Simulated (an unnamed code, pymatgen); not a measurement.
# Indexing a powder pattern

The list is the powder pattern of one crystalline phase, taken with neutrons of λ = 1.622 Å. It contains Bi and Zn. Its calculated density is 9.53 g/cm³.

The pattern is calculated, not measured: kinematic powder neutron diffraction, constant wavelength, bound coherent scattering lengths of natural elements, Lorentz factor 1/(sin² θ cos θ), nuclear scattering alone (pymatgen; isotropic B of 0.52 Å² (Bi) and 0.73 Å² (Zn)). Listed are lines of intensity 0.5 or more between 5° and 90°.

2θ in degrees (relative intensity): 34.231 (37), 40.375 (100), 42.254 (28), 49.189 (0.9), 61.292 (25), 65.457 (56), 72.114 (51), 82.305 (16), 86.047 (28), 87.290 (25)

Q: What are the crystal system, the lattice parameters and the possible space groups?

Take 1/d² = (2 sin θ/λ)² for each line. The values are whole multiples N of one number, 0.016460 Å⁻², so the metric is cubic with N = h² + k² + l².

| 2θ (°) | 1/d² (Å⁻²) | N | hkl | a = d√N (Å) |
| --- | --- | --- | --- | --- |
| 34.231 | 0.13168 | 8 | 220 | 7.7943 |
| 40.375 | 0.18106 | 11 | 311 | 7.7944 |
| 42.254 | 0.19752 | 12 | 222 | 7.7944 |
| 49.189 | 0.26336 | 16 | 400 | 7.7945 |
| 61.292 | 0.39504 | 24 | 422 | 7.7944 |
| 65.457 | 0.44443 | 27 | 511, 333 | 7.7943 |
| 72.114 | 0.52672 | 32 | 440 | 7.7944 |
| 82.305 | 0.65841 | 40 | 620 | 7.7944 |
| 86.047 | 0.70779 | 43 | 533 | 7.7944 |
| 87.290 | 0.72426 | 44 | 622 | 7.7943 |

Cell: a = 7.7944 Å; volume 473.5 Å³.

All indices obey h, k, l all odd or all even, so the lattice is face-centred (F). Further conditions: 0kl: k+l=4n (conditions on zones mark glide planes, those on rows screw axes). Absences alone leave Fd-3 and Fd-3m; intensities must choose among them.

The cell's mass is ρV/1.6605 = 2718 u, which 8 × Zn2Bi (339.80 u each) matches.

The pattern was computed from this structure, Zn2Bi, Fd-3m (no. 227, origin choice 1):

```csv
site,atom,x,y,z
8b,Bi,1/4,3/4,1/4
16c,Zn,7/8,7/8,1/8
```

The structure is made up (other elements in a known structure type) and was relaxed with DFT (PBEsol) in that symmetry; it need not be stable.

Measured cost of the runs behind these results (Zn2Bi), all on 4 threads of Arm Neoverse V1, shared host:

| program | run | level | atoms | k-mesh | cutoff | wall time |
| --- | --- | --- | --- | --- | --- | --- |
| pymatgen | neutron powder pattern | – | – | – | – | 1.9 s |
| unnamed code | cell relaxation | PBEsol | 6 | 6×6×6 | 420 eV | 7.6 s |

[Logs are printed without paths, hosts, clocks, repeated set-up lines and the standing remarks that a program may print on its own settings, such as how far it seeks lower states.]

[A formula made up here can match a known compound.]
